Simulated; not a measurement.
**λ, α²F and ρ(T) of HfTa in the B2 ordering**

How good a conductor is HfTa in the B2 ordering when only phonons scatter, and how much computing does the answer need?

Method: DFT PBEsol, scalar-relativistic, plane waves, PAW, in the first sound run; inputs show where later runs differ.

The structure was built from a prototype and need not be the compound's stable phase.

### 1. Starting point

Symmetry: Pm-3m, No. 221, cubic system. The conventional cell has a = 3.436 Å, b = 3.436 Å, c = 3.436 Å, α = 90.00°, β = 90.00°, γ = 90.00°. Nearest to Hf lie 8 Ta at 2.98 Å. Nearest to Ta lie 8 Hf at 2.98 Å. Farther neighbours are not listed.

As a file:

```cif
data_structure
_symmetry_space_group_name_H-M 'P 1'
_symmetry_Int_Tables_number 1
_cell_length_a 3.4364
_cell_length_b 3.4364
_cell_length_c 3.4364
_cell_angle_alpha 90.000
_cell_angle_beta 90.000
_cell_angle_gamma 90.000
_cell_volume 40.58
loop_
_atom_site_label
_atom_site_type_symbol
_atom_site_fract_x
_atom_site_fract_y
_atom_site_fract_z
_atom_site_occupancy
Hf1 Hf 0.00000 0.00000 0.00000 1
Ta2 Ta 0.50000 0.50000 0.50000 1
```

### 2. Relaxation

The structure is brought to rest under this functional.

input.yaml reads:

```yaml
crystal:
  lattice:
    - [3.43638, 0.0, 0.0]
    - [0.0, 3.43638, 0.0]
    - [0.0, 0.0, 3.43638]
  atoms:
    - { symbol: Hf, position: [0.0, 0.0, 0.0] }
    - { symbol: Ta, position: [0.5, 0.5, 0.5] }
kpoints:
  mp_grid: { grid: [8, 8, 8] }
hamiltonian:
  xc: pbesol
scf:
  occupations: { method: gaussian, width: 0.1 }
output:
  forces: true
  stress: true
  eigenvalues: true
  write_density: true
  write_potential: true
  elf: true
  volumetric_format: npy
relax:
  adjacent_minimum: "off"
  f_tol: 0.005
  max_steps: 80
  cell: { stress_tol: 0.05 }
```

On the command line:

```bash
> dft run input.yaml --threads 4 --pin off --max-ram 8192MiB --backend cpu --events-out ev --progress --plain --runs-dir out
```

Numbers of over 12 decimals in the logs are rounded to 6 here.

Log:

```text
Engine: dft, x86_64-unknown-linux-gnu
Pseudopotentials: kind: paw
Pseudopotential: Hf, paw, valence charge 26, recommended cutoff 420 eV (normal), Hf.paw
Pseudopotential: Ta, paw, valence charge 13, recommended cutoff 420 eV (normal), Ta.paw
Functional definition: PBEsol
  exchange = pbesol_x
  correlation = pbesol_c
Crystal: 2 atoms, lattice volume = 40.579 Å³
Basis set: ecut = 420 eV, 751 PW (Γ), exchange–correlation on 48×48×48 points (8 copies of the dense FFT grid, shifted against one another)
Bands: 24, of which v1, the nominal top of the filled ones, is band 20 counted from 1 (19 counted from 0)
Symmetry: 48 space group operations
Space group: Pm-3m (ITA 221), of the structure as read, at distance tolerance 3.4e-5 Å
k-points: 35 of 512
Non-local potential: Hf, projectors of the file, l = 0: 3, l = 1: 2, l = 2: 2, l = 3: 3
Non-local potential: Ta, projectors of the file, l = 0: 3, l = 1: 2, l = 2: 2, l = 3: 1
PAW form: soft (Blöchl's): semilocal exchange-correlation on the pseudo side does not see the compensation charge
PAW frozen core: Hf, regenerated for the run's functional, and the local potential with it (the file was generated under x = pbe(κ = 0.804, μ = 0.219515), c = pbe(β = 0.066725))
PAW frozen core: Ta, regenerated for the run's functional, and the local potential with it (the file was generated under x = pbe(κ = 0.804, μ = 0.219515), c = pbe(β = 0.066725))
PAW one-centre angular grid: Hf, 590 points (default); XC on 64 Gauss nodes
PAW one-centre angular grid: Ta, 590 points (default); XC on 64 Gauss nodes
Initial density: superposition of atomic densities (neutral atoms: chi_scale 0, normalization atom), corrected by the library's trained network
Initial wavefunctions: pseudopotential atomic-orbital guess
Functional: x = pbesol(κ = 0.804, μ = 0.123457), c = pbesol(β = 0.046)
SCF iter   1: F=—  HF=-25404.105814 eV  |F-HF|=—  |Δ(HF+E_count)|=         —  Δρ=4.47e-3  dr2=1.54e-2  ethr=1.77e-3  ⟨swp⟩=5.0  Hψ=3442  notcnv=0
preconditioner: auto → Kerker (q_TF=auto, 2.710 Å⁻¹)  [metal: Δε(μ)=0.019 eV  Ē_g=18.476 eV  σ=0.100 eV  W_gap=0.11  n_scr=18 (ndim 8)  ℏωp=34.5 eV  f_vac=0.000  D(μ)=4.17/eV (n_scr^D=56)]
SCF iter   2: F=—  HF=-25404.103701 eV  |F-HF|=—  |Δ(HF+E_count)|=   2.11e-3  Δρ=1.83e-3  dr2=1.55e-3  ethr=3.94e-5  ⟨swp⟩=1.3  Hψ=1160  notcnv=0
SCF iter   3: F=—  HF=-25404.103592 eV  |F-HF|=—  |Δ(HF+E_count)|=   1.10e-4  Δρ=6.04e-4  dr2=1.10e-4  ethr=3.98e-6  ⟨swp⟩=2.0  Hψ=1199  notcnv=0
SCF iter   4: F=—  HF=-25404.103606 eV  |F-HF|=—  |Δ(HF+E_count)|=   1.38e-5  Δρ=3.83e-4  dr2=3.93e-5  ethr=2.81e-7  ⟨swp⟩=2.0  Hψ=1472  notcnv=0
SCF iter   5: F=—  HF=-25404.103641 eV  |F-HF|=—  |Δ(HF+E_count)|=   3.58e-5  Δρ=1.07e-4  dr2=3.35e-6  ethr=1.01e-7  ⟨swp⟩=2.0  Hψ=1081  notcnv=0
SCF iter   6: F=—  HF=-25404.103641 eV  |F-HF|=—  |Δ(HF+E_count)|=   7.42e-7  Δρ=1.82e-5  dr2=9.95e-8  ethr=2.56e-10  ⟨swp⟩=7.9  Hψ=5962  notcnv=0
SCF iter   7: F=-25404.103641 eV  HF=-25404.103641 eV  |F-HF|=3.35e-9  |Δ(HF+E_count)|=   4.07e-8  Δρ=4.26e-6  dr2=7.67e-9  ethr=2.55e-10  ⟨swp⟩=7.9  Hψ=5075  notcnv=0
SCF 1 converged in 7 iterations: F = -25404.103641 eV  dr2 = 7.67e-9
  greatest PAW one-centre occupation: 1.000 electrons in one spin orbital (limit 2), on the Ta atom at site 1 (counted from 0), in its partial waves of l = 0
relax step   1: F+E_penalty+E_count = -25404.10364058 eV  Δ(F+E_penalty+E_count) = +0.000e0 eV  max|allowed force component| = 1.549e-28 eV/Å  Δτ_max = 0.0000 Å  P = -7.410 GPa  Ω = 40.579 Å³  (7 SCF iters, dr2 threshold 1.00e-7 eV, accepted)
Crystal: 2 atoms, lattice volume = 34.929 Å³
Basis set: ecut = 420 eV, 691 PW (Γ), exchange–correlation on 48×48×48 points (8 copies of the dense FFT grid, shifted against one another)
Initial density: handed on by an earlier stage of this run
Initial wavefunctions: those handed on with the density
iter 1 solved again at ethr=1.14e-5 eV; its pass at ethr=3.10e-3 eV (dr2=4.46e-3 eV) is discarded
SCF iter   1: F=—  HF=-25403.975323 eV  |F-HF|=—  |Δ(HF+E_count)|=         —  Δρ=4.25e-3  dr2=4.86e-3  ethr=1.14e-5  ⟨swp⟩=2.3  Hψ=4932  notcnv=0
preconditioner: auto → Kerker (q_TF=auto, 2.779 Å⁻¹)  [metal: Δε(μ)=0.090 eV  Ē_g=18.581 eV  σ=0.100 eV  W_gap=0.42  n_scr=18 (ndim 8)  ℏωp=37.2 eV  f_vac=0.000  D(μ)=3.22/eV (n_scr^D=32)]
SCF iter   2: F=—  HF=-25403.975340 eV  |F-HF|=—  |Δ(HF+E_count)|=   1.70e-5  Δρ=1.94e-3  dr2=1.41e-3  ethr=1.14e-5  ⟨swp⟩=2.0  Hψ=1411  notcnv=0
SCF iter   3: F=—  HF=-25403.975758 eV  |F-HF|=—  |Δ(HF+E_count)|=   4.18e-4  Δρ=7.14e-4  dr2=9.24e-5  ethr=3.62e-6  ⟨swp⟩=2.0  Hψ=1469  notcnv=0
SCF iter   4: F=—  HF=-25403.975688 eV  |F-HF|=—  |Δ(HF+E_count)|=   7.01e-5  Δρ=4.10e-4  dr2=4.53e-5  ethr=2.37e-7  ⟨swp⟩=2.1  Hψ=1485  notcnv=0
SCF iter   5: F=—  HF=-25403.975653 eV  |F-HF|=—  |Δ(HF+E_count)|=   3.50e-5  Δρ=4.81e-5  dr2=8.25e-7  ethr=1.16e-7  ⟨swp⟩=2.0  Hψ=1352  notcnv=0
SCF iter   6: F=—  HF=-25403.975654 eV  |F-HF|=—  |Δ(HF+E_count)|=   1.08e-6  Δρ=2.52e-5  dr2=1.35e-7  ethr=5.13e-10  ⟨swp⟩=9.5  Hψ=7166  notcnv=0
SCF iter   7: F=-25403.975654 eV  HF=-25403.975654 eV  |F-HF|=6.00e-10  |Δ(HF+E_count)|=   6.89e-8  Δρ=3.49e-6  dr2=3.92e-9  ethr=3.47e-10  ⟨swp⟩=8.3  Hψ=5225  notcnv=0
SCF 2 converged in 7 iterations: F = -25403.975654 eV  dr2 = 3.92e-9
relax step   2: F+E_penalty+E_count = -25403.97565420 eV  Δ(F+E_penalty+E_count) = +1.280e-1 eV  max|allowed force component| = 2.695e-30 eV/Å  Δτ_max = 0.0000 Å  P = +17.659 GPa  Ω = 34.929 Å³  energy of the carried Pulay correction = +1.625e-3 eV  (7 SCF iters, dr2 threshold 2.00e-7 eV, rejected (line search))
Crystal: 2 atoms, lattice volume = 38.728 Å³
Basis set: ecut = 420 eV, 739 PW (Γ), exchange–correlation on 48×48×48 points (8 copies of the dense FFT grid, shifted against one another)
iter 1 solved again at ethr=6.87e-6 eV; its pass at ethr=3.10e-3 eV (dr2=2.68e-3 eV) is discarded
SCF iter   1: F=—  HF=-25404.154674 eV  |F-HF|=—  |Δ(HF+E_count)|=         —  Δρ=2.99e-3  dr2=2.94e-3  ethr=6.87e-6  ⟨swp⟩=2.1  Hψ=5233  notcnv=0
preconditioner: auto → Kerker (q_TF=auto, 2.731 Å⁻¹)  [metal: Δε(μ)=0.062 eV  Ē_g=18.499 eV  σ=0.100 eV  W_gap=0.34  n_scr=18 (ndim 8)  ℏωp=35.3 eV  f_vac=0.000  D(μ)=3.07/eV (n_scr^D=32)]
SCF iter   2: F=—  HF=-25404.154617 eV  |F-HF|=—  |Δ(HF+E_count)|=   5.67e-5  Δρ=1.35e-3  dr2=7.59e-4  ethr=6.87e-6  ⟨swp⟩=2.0  Hψ=1427  notcnv=0
SCF iter   3: F=—  HF=-25404.154843 eV  |F-HF|=—  |Δ(HF+E_count)|=   2.26e-4  Δρ=5.12e-4  dr2=5.34e-5  ethr=1.95e-6  ⟨swp⟩=2.0  Hψ=1467  notcnv=0
SCF iter   4: F=—  HF=-25404.154810 eV  |F-HF|=—  |Δ(HF+E_count)|=   3.24e-5  Δρ=2.90e-4  dr2=2.49e-5  ethr=1.37e-7  ⟨swp⟩=2.0  Hψ=1472  notcnv=0
SCF iter   5: F=—  HF=-25404.154813 eV  |F-HF|=—  |Δ(HF+E_count)|=   2.68e-6  Δρ=4.19e-5  dr2=6.98e-7  ethr=6.40e-8  ⟨swp⟩=2.5  Hψ=1264  notcnv=0
SCF iter   6: F=—  HF=-25404.154817 eV  |F-HF|=—  |Δ(HF+E_count)|=   3.78e-6  Δρ=1.86e-5  dr2=9.11e-8  ethr=1.79e-9  ⟨swp⟩=2.0  Hψ=1485  notcnv=0
SCF iter   7: F=—  HF=-25404.154817 eV  |F-HF|=—  |Δ(HF+E_count)|=   2.94e-8  Δρ=2.79e-6  dr2=2.94e-9  ethr=2.34e-10  ⟨swp⟩=2.0  Hψ=1485  notcnv=0
SCF iter   8: F=—  HF=-25404.154817 eV  |F-HF|=—  |Δ(HF+E_count)|=   1.22e-9  Δρ=5.14e-7  dr2=5.87e-11  ethr=7.54e-12  ⟨swp⟩=2.1  Hψ=1461  notcnv=0
SCF iter   9: F=-25404.154817 eV  HF=-25404.154817 eV  |F-HF|=0.00e0  |Δ(HF+E_count)|=  7.28e-12  Δρ=8.55e-8  dr2=2.44e-12  ethr=1.00e-12  ⟨swp⟩=5.1  Hψ=3703  notcnv=0
SCF 3 converged in 9 iterations: F = -25404.154817 eV  dr2 = 2.44e-12
relax step   3: F+E_penalty+E_count = -25404.15481690 eV  Δ(F+E_penalty+E_count) = -5.118e-2 eV  max|allowed force component| = 7.757e-30 eV/Å  Δτ_max = 0.0000 Å  P = -1.088 GPa  Ω = 38.728 Å³  energy of the carried Pulay correction = +5.069e-4 eV  (9 SCF iters, accepted)
[...]
relax step   4: F+E_penalty+E_count = -25404.15583359 eV  Δ(F+E_penalty+E_count) = -1.017e-3 eV  max|allowed force component| = 4.207e-30 eV/Å  Δτ_max = 0.0000 Å  P = +0.106 GPa  Ω = 38.426 Å³  energy of the carried Pulay correction = +5.918e-4 eV  (4 SCF iters, dr2 threshold 2.00e-7 eV, accepted)
[...]
relax step   5: F+E_penalty+E_count = -25404.15583502 eV  Δ(F+E_penalty+E_count) = -1.429e-6 eV  max|allowed force component| = 5.785e-30 eV/Å  Δτ_max = 0.0000 Å  P = +0.001 GPa  Ω = 38.452 Å³  energy of the carried Pulay correction = +5.844e-4 eV  (3 SCF iters, dr2 threshold 2.81e-8 eV, accepted)
Initial wavefunctions: pseudopotential atomic-orbital guess (no wavefunctions were taken with the density)
iter 1 solved again at ethr=4.45e-9 eV; its pass at ethr=3.10e-3 eV (dr2=1.73e-6 eV) is discarded
SCF iter   1: F=—  HF=-25404.155272 eV  |F-HF|=—  |Δ(HF+E_count)|=         —  Δρ=6.81e-5  dr2=2.04e-7  ethr=4.45e-9  ⟨swp⟩=3.9  Hψ=5865  notcnv=0
preconditioner: auto → Kerker (q_TF=auto, 2.735 Å⁻¹)  [metal: Δε(μ)=0.068 eV  Ē_g=18.470 eV  σ=0.100 eV  W_gap=0.37  n_scr=18 (ndim 8)  ℏωp=35.4 eV  f_vac=0.000  D(μ)=3.01/eV (n_scr^D=32)]
SCF iter   2: F=—  HF=-25404.155296 eV  |F-HF|=—  |Δ(HF+E_count)|=   2.47e-5  Δρ=4.52e-5  dr2=3.72e-7  ethr=5.22e-10  ⟨swp⟩=2.9  Hψ=1638  notcnv=0
SCF iter   3: F=—  HF=-25404.155296 eV  |F-HF|=—  |Δ(HF+E_count)|=   8.09e-8  Δρ=2.57e-5  dr2=6.70e-8  ethr=5.22e-10  ⟨swp⟩=2.0  Hψ=1332  notcnv=0
SCF iter   4: F=—  HF=-25404.155296 eV  |F-HF|=—  |Δ(HF+E_count)|=   5.40e-9  Δρ=4.02e-6  dr2=2.10e-9  ethr=1.72e-10  ⟨swp⟩=3.0  Hψ=1359  notcnv=0
SCF iter   5: F=—  HF=-25404.155296 eV  |F-HF|=—  |Δ(HF+E_count)|=  3.35e-10  Δρ=7.26e-7  dr2=8.60e-11  ethr=5.38e-12  ⟨swp⟩=2.0  Hψ=1485  notcnv=0
SCF iter   6: F=-25404.155296 eV  HF=-25404.155296 eV  |F-HF|=3.64e-12  |Δ(HF+E_count)|=  1.09e-11  Δρ=1.59e-7  dr2=4.91e-12  ethr=1.00e-12  ⟨swp⟩=5.9  Hψ=3949  notcnv=0
SCF 6 converged in 6 iterations: F = -25404.155296 eV  dr2 = 4.91e-12
relax step   6: F+E_penalty+E_count = -25404.15529631 eV  Δ(F+E_penalty+E_count) = +5.387e-4 eV  max|allowed force component| = 9.466e-30 eV/Å  Δτ_max = 0.0000 Å  P = -0.007 GPa  Ω = 38.452 Å³  stress off target by 6.73e-3 GPa  SCF on the basis re-selected at this cell (its energy is not comparable with the rows above)  (6 SCF iters)
basis re-selected at this cell: Δ(F+E_penalty+E_count) = +5.387e-4 eV, ΔP = -0.008 GPa vs the last step (what re-selecting the basis moved, of the pressure what is left beyond the Pulay correction that the steps carried, after the strain that the cell walked since its last selection, with what the two solves' SCF thresholds leave and, on support functions, any second-order correction that the steps lacked; it is no m [...]
SCF converged after 6 iterations
Free energy (F): -25404.155296 eV
Harris-Foulkes:  -25404.155296 eV  (|F-HF|=3.64e-12)
Internal energy: -25404.140242 eV  (E = F + TS)
E sigma→0 (E₀):  -25404.147769 eV
Entropy (-TS):   -0.015055 eV (-7.527 meV/atom)
Fermi energy:    19.987277 eV
--- Per-component energies (eV) ---
  E_band       = -25.669669
  E_kinetic    = 794.103343
  E_local      = -5794.437465  (includes V_loc(G=0)·N_el)
  E_nonlocal   = -1220.486207
  E_hartree    = 2682.113078
  E_xc         = -515.637635
  E_vxc        = -471.020262  (∫ρ·V_xc dr)
  E_paw        = -15080.694460  (= ΣΔE_a)
  E_vpaw       = 1301.944671  (= ΣTr[D̂ρ^β])
  E_aug_tail   = 0.000157  (compensation charges beyond the density's cutoff)
  E_ewald      = -6270.565791
  E_core_change = 1.464738  (= ΣΔE_core)
  E_smearing   = -0.015055  (= −TS)
  E_closure    = 0.000000  (closes the sum)
  Σ components = -25404.155296   (vs F -25404.155296, Δ=0.00e0)
--- Forces (eV/Å), atoms counted from 1 ---
  atom   1  Hf     0.00000000     0.00000000     0.00000000
  atom   2  Ta    -0.00000000     0.00000000     0.00000000
  max |Σ_I F_I| component: 1.68e-29 eV/Å
--- Stress (GPa, compression-positive) ---
       -0.006725      -0.000000       0.000000
       -0.000000      -0.006725       0.000000
        0.000000       0.000000      -0.006725
  P = ⅓ Tr σ = -0.0067 GPa (-0.067 kbar)
--- Band table (eV; the first three rows and the last of 35) ---
  k-point 0: bands = [... 16 lower, 16.6336, 16.6336, 21.0914, 21.0914, 21.0914, 24.3599, 24.3599, 27.2913]
  k-point 1: bands = [... 16 lower, 16.8148, 16.8763, 21.0352, 21.0352, 21.2458, 23.7836, 24.5500, 25.5934]
  k-point 2: bands = [... 16 lower, 17.3499, 17.3865, 20.9556, 20.9556, 21.6932, 22.4560, 23.8871, 23.8871]
  k-point 34: bands = [... 16 lower, 18.9460, 18.9460, 19.2483, 19.2483, 19.2483, 24.5613, 24.5613, 26.1712]
--- Relaxed structure (5 steps of the walk, 4 accepted, 1 SCFs on fresh bases) ---
  F+E_penalty+E_count = -25404.15529631 eV   max|allowed force component| = 9.466e-30 eV/Å   (the final SCF, on the basis selected at the relaxed cell)
  cell:  # Å, volume = 38.4522 Å³
    - [3.375258, 0, 0]
    - [0, 3.375258, 0.0]
    - [0, 0.0, 3.375258]
  atoms:
    - { symbol: Hf, position: [0, 0, 0] }
    - { symbol: Ta, position: [0.5, 0.5, 0.5] }
```

Elapsed: 3.3 s, on 4 threads of Intel Xeon Platinum 8375C at 2.90GHz (Ice Lake), shared host; peak memory 0.44 GiB.

Relaxation path:

| step | energy less that of the first step (eV) | largest force component (eV/Å) | pressure (GPa) | volume (Å³) |
| --- | --- | --- | --- | --- |
| 1 | 0.0000 | 0.0000 | -7.41 | 40.58 |
| 2 | 0.1280 | 0.0000 | 17.66 | 34.93 |
| 3 | -0.0512 | 0.0000 | -1.09 | 38.73 |
| 4 | -0.0522 | 0.0000 | 0.11 | 38.43 |
| 5 | -0.0522 | 0.0000 | 0.00 | 38.45 |
| 6* | -0.0517 | 0.0000 | -0.01 | 38.45 |

Relaxation steps marked * repeat the geometry before them on a plane-wave basis chosen anew for their cell, so energy and pressure can jump there. Relaxation step 2 was tried and not accepted.

Forces are held to the 48 operations that the run works with; a distortion that breaks them can't arise in this run.

| conventional cell, symmetrised | before | after | change |
| --- | --- | --- | --- |
| a (Å) | 3.436 | 3.375 | -1.8 % |
| b (Å) | 3.436 | 3.375 | -1.8 % |
| c (Å) | 3.436 | 3.375 | -1.8 % |
| volume (Å³/atom) | 20.29 | 19.23 | -5.2 % |

Final coordinates:

```
Hf Ta
1.0
     3.37526    0.00000    0.00000
     0.00000    3.37526    0.00000
     0.00000    0.00000    3.37526
Hf Ta
1 1
Direct
  0.00000 0.00000 0.00000
  0.50000 0.50000 0.50000
```

This step gave:

| Property | Result |
| --- | --- |
| pressure | -0.006725 GPa |
| volume per atom | 19.23 Å³ |
| metallic on mesh | yes |
| gap on the k-mesh | 0 eV |

ELF in the ac plane at fractional y = 0.500, with atoms of Ta within 0.2 Å of it. It is the smooth field of the valence electrons, not physical close to the nuclei.

Values, 14 rows by 14 columns, each cell a mean:
```
0.35 0.38 0.44 0.49 0.49 0.43 0.37 0.35 0.38 0.44 0.49 0.49 0.43 0.37
0.42 0.44 0.45 0.43 0.35 0.26 0.22 0.20 0.22 0.28 0.37 0.44 0.45 0.43
0.50 0.48 0.42 0.33 0.24 0.23 0.26 0.28 0.26 0.23 0.25 0.34 0.44 0.49
0.54 0.47 0.35 0.24 0.28 0.45 0.55 0.58 0.55 0.41 0.26 0.25 0.37 0.49
0.52 0.42 0.26 0.23 0.46 0.68 0.70 0.68 0.70 0.65 0.41 0.23 0.28 0.44
0.47 0.35 0.21 0.29 0.60 0.68 0.47 0.34 0.51 0.70 0.55 0.26 0.22 0.38
0.45 0.32 0.19 0.32 0.63 0.63 0.28 0.10 0.34 0.68 0.58 0.28 0.20 0.35
0.47 0.34 0.20 0.29 0.61 0.67 0.43 0.28 0.47 0.70 0.55 0.26 0.22 0.37
0.51 0.40 0.24 0.24 0.51 0.70 0.67 0.63 0.68 0.68 0.45 0.23 0.26 0.43
0.54 0.47 0.33 0.23 0.30 0.51 0.61 0.63 0.60 0.46 0.28 0.24 0.35 0.49
0.51 0.48 0.42 0.31 0.23 0.24 0.29 0.32 0.29 0.23 0.24 0.33 0.43 0.49
0.44 0.45 0.45 0.42 0.33 0.24 0.20 0.19 0.21 0.26 0.35 0.42 0.45 0.44
0.36 0.39 0.45 0.48 0.47 0.40 0.34 0.32 0.35 0.42 0.47 0.48 0.44 0.38
0.32 0.36 0.44 0.51 0.54 0.51 0.47 0.45 0.47 0.52 0.54 0.50 0.42 0.35
```
Columns run along a (3.4 Å), rows up along c (3.4 Å). Atoms in or near the plane, at fractional coordinates: Ta at (0.50, 0.50).

Electrostatic potential energy in the ac plane at fractional y = 0.500, with atoms of Ta within 0.2 Å of it. With pseudopotentials it is smooth inside the atoms' cores, unlike the true potential.

Ten even steps from '0' (-57 eV) to '9' (22 eV):
```
99999999999999999
99999999999999999
99999998888999999
99999887777889999
99998765555678999
99998653223568999
99987531001357899
99987520000257899
99987520000257899
99987531001357899
99998653223568999
99998765555678999
99999887777889999
99999998888999999
99999999999999999
99999999999999999
99999999999999999
```
Columns run along a (3.4 Å; values clipped at the 3rd and 97th percentile), rows up along c (3.4 Å). Atoms in or near the plane, at fractional coordinates: Ta at (0.50, 0.50).

Valence density in the ac plane at fractional y = 0.500, with atoms of Ta within 0.2 Å of it. It is the smooth field of the valence electrons, not physical close to the nuclei.

Values in e/Å³, 14 rows by 14 columns, each cell a mean:
```
0.2 0.2 0.2 0.2 0.2 0.2 0.2 0.2 0.2 0.2 0.2 0.2 0.2 0.2
0.2 0.2 0.2 0.2 0.2 0.3 0.3 0.3 0.3 0.3 0.2 0.2 0.2 0.2
0.2 0.2 0.2 0.3 0.3 0.5 0.6 0.7 0.6 0.4 0.3 0.3 0.2 0.2
0.2 0.2 0.2 0.3 0.6 1.2 1.8 2.0 1.7 1.0 0.5 0.3 0.2 0.2
0.2 0.2 0.3 0.5 1.2 2.6 3.6 3.9 3.5 2.3 1.0 0.4 0.3 0.2
0.2 0.2 0.3 0.7 2.0 3.8 4.4 4.3 4.4 3.5 1.7 0.6 0.3 0.2
0.2 0.2 0.3 0.8 2.3 4.1 4.1 3.7 4.3 3.9 2.0 0.7 0.3 0.2
0.2 0.2 0.3 0.7 2.1 3.9 4.3 4.1 4.4 3.6 1.8 0.6 0.3 0.2
0.2 0.2 0.3 0.5 1.4 3.0 3.9 4.1 3.8 2.6 1.2 0.5 0.3 0.2
0.2 0.2 0.3 0.3 0.7 1.4 2.1 2.3 2.0 1.2 0.6 0.3 0.2 0.2
0.2 0.2 0.2 0.3 0.3 0.5 0.7 0.8 0.7 0.5 0.3 0.3 0.2 0.2
0.2 0.2 0.2 0.2 0.3 0.3 0.3 0.3 0.3 0.3 0.2 0.2 0.2 0.2
0.2 0.2 0.2 0.2 0.2 0.2 0.2 0.2 0.2 0.2 0.2 0.2 0.2 0.2
0.2 0.2 0.2 0.2 0.2 0.2 0.2 0.2 0.2 0.2 0.2 0.2 0.2 0.2
```
Columns run along a (3.4 Å), rows up along c (3.4 Å). Atoms in or near the plane, at fractional coordinates: Ta at (0.50, 0.50).

The largest force is now zero by symmetry and the largest stress component 0.0067 GPa, small enough for phonons.

[end of part 1 of 4]

[Logs are printed without paths, hosts, clocks, repeated set-up lines and the standing remarks that a program may print on its own settings, such as how far it seeks lower states.]

[Hosts, paths, dates, database ids (printed as entryN), source tags and the programs' standing remarks are cut or masked in the printed files.]
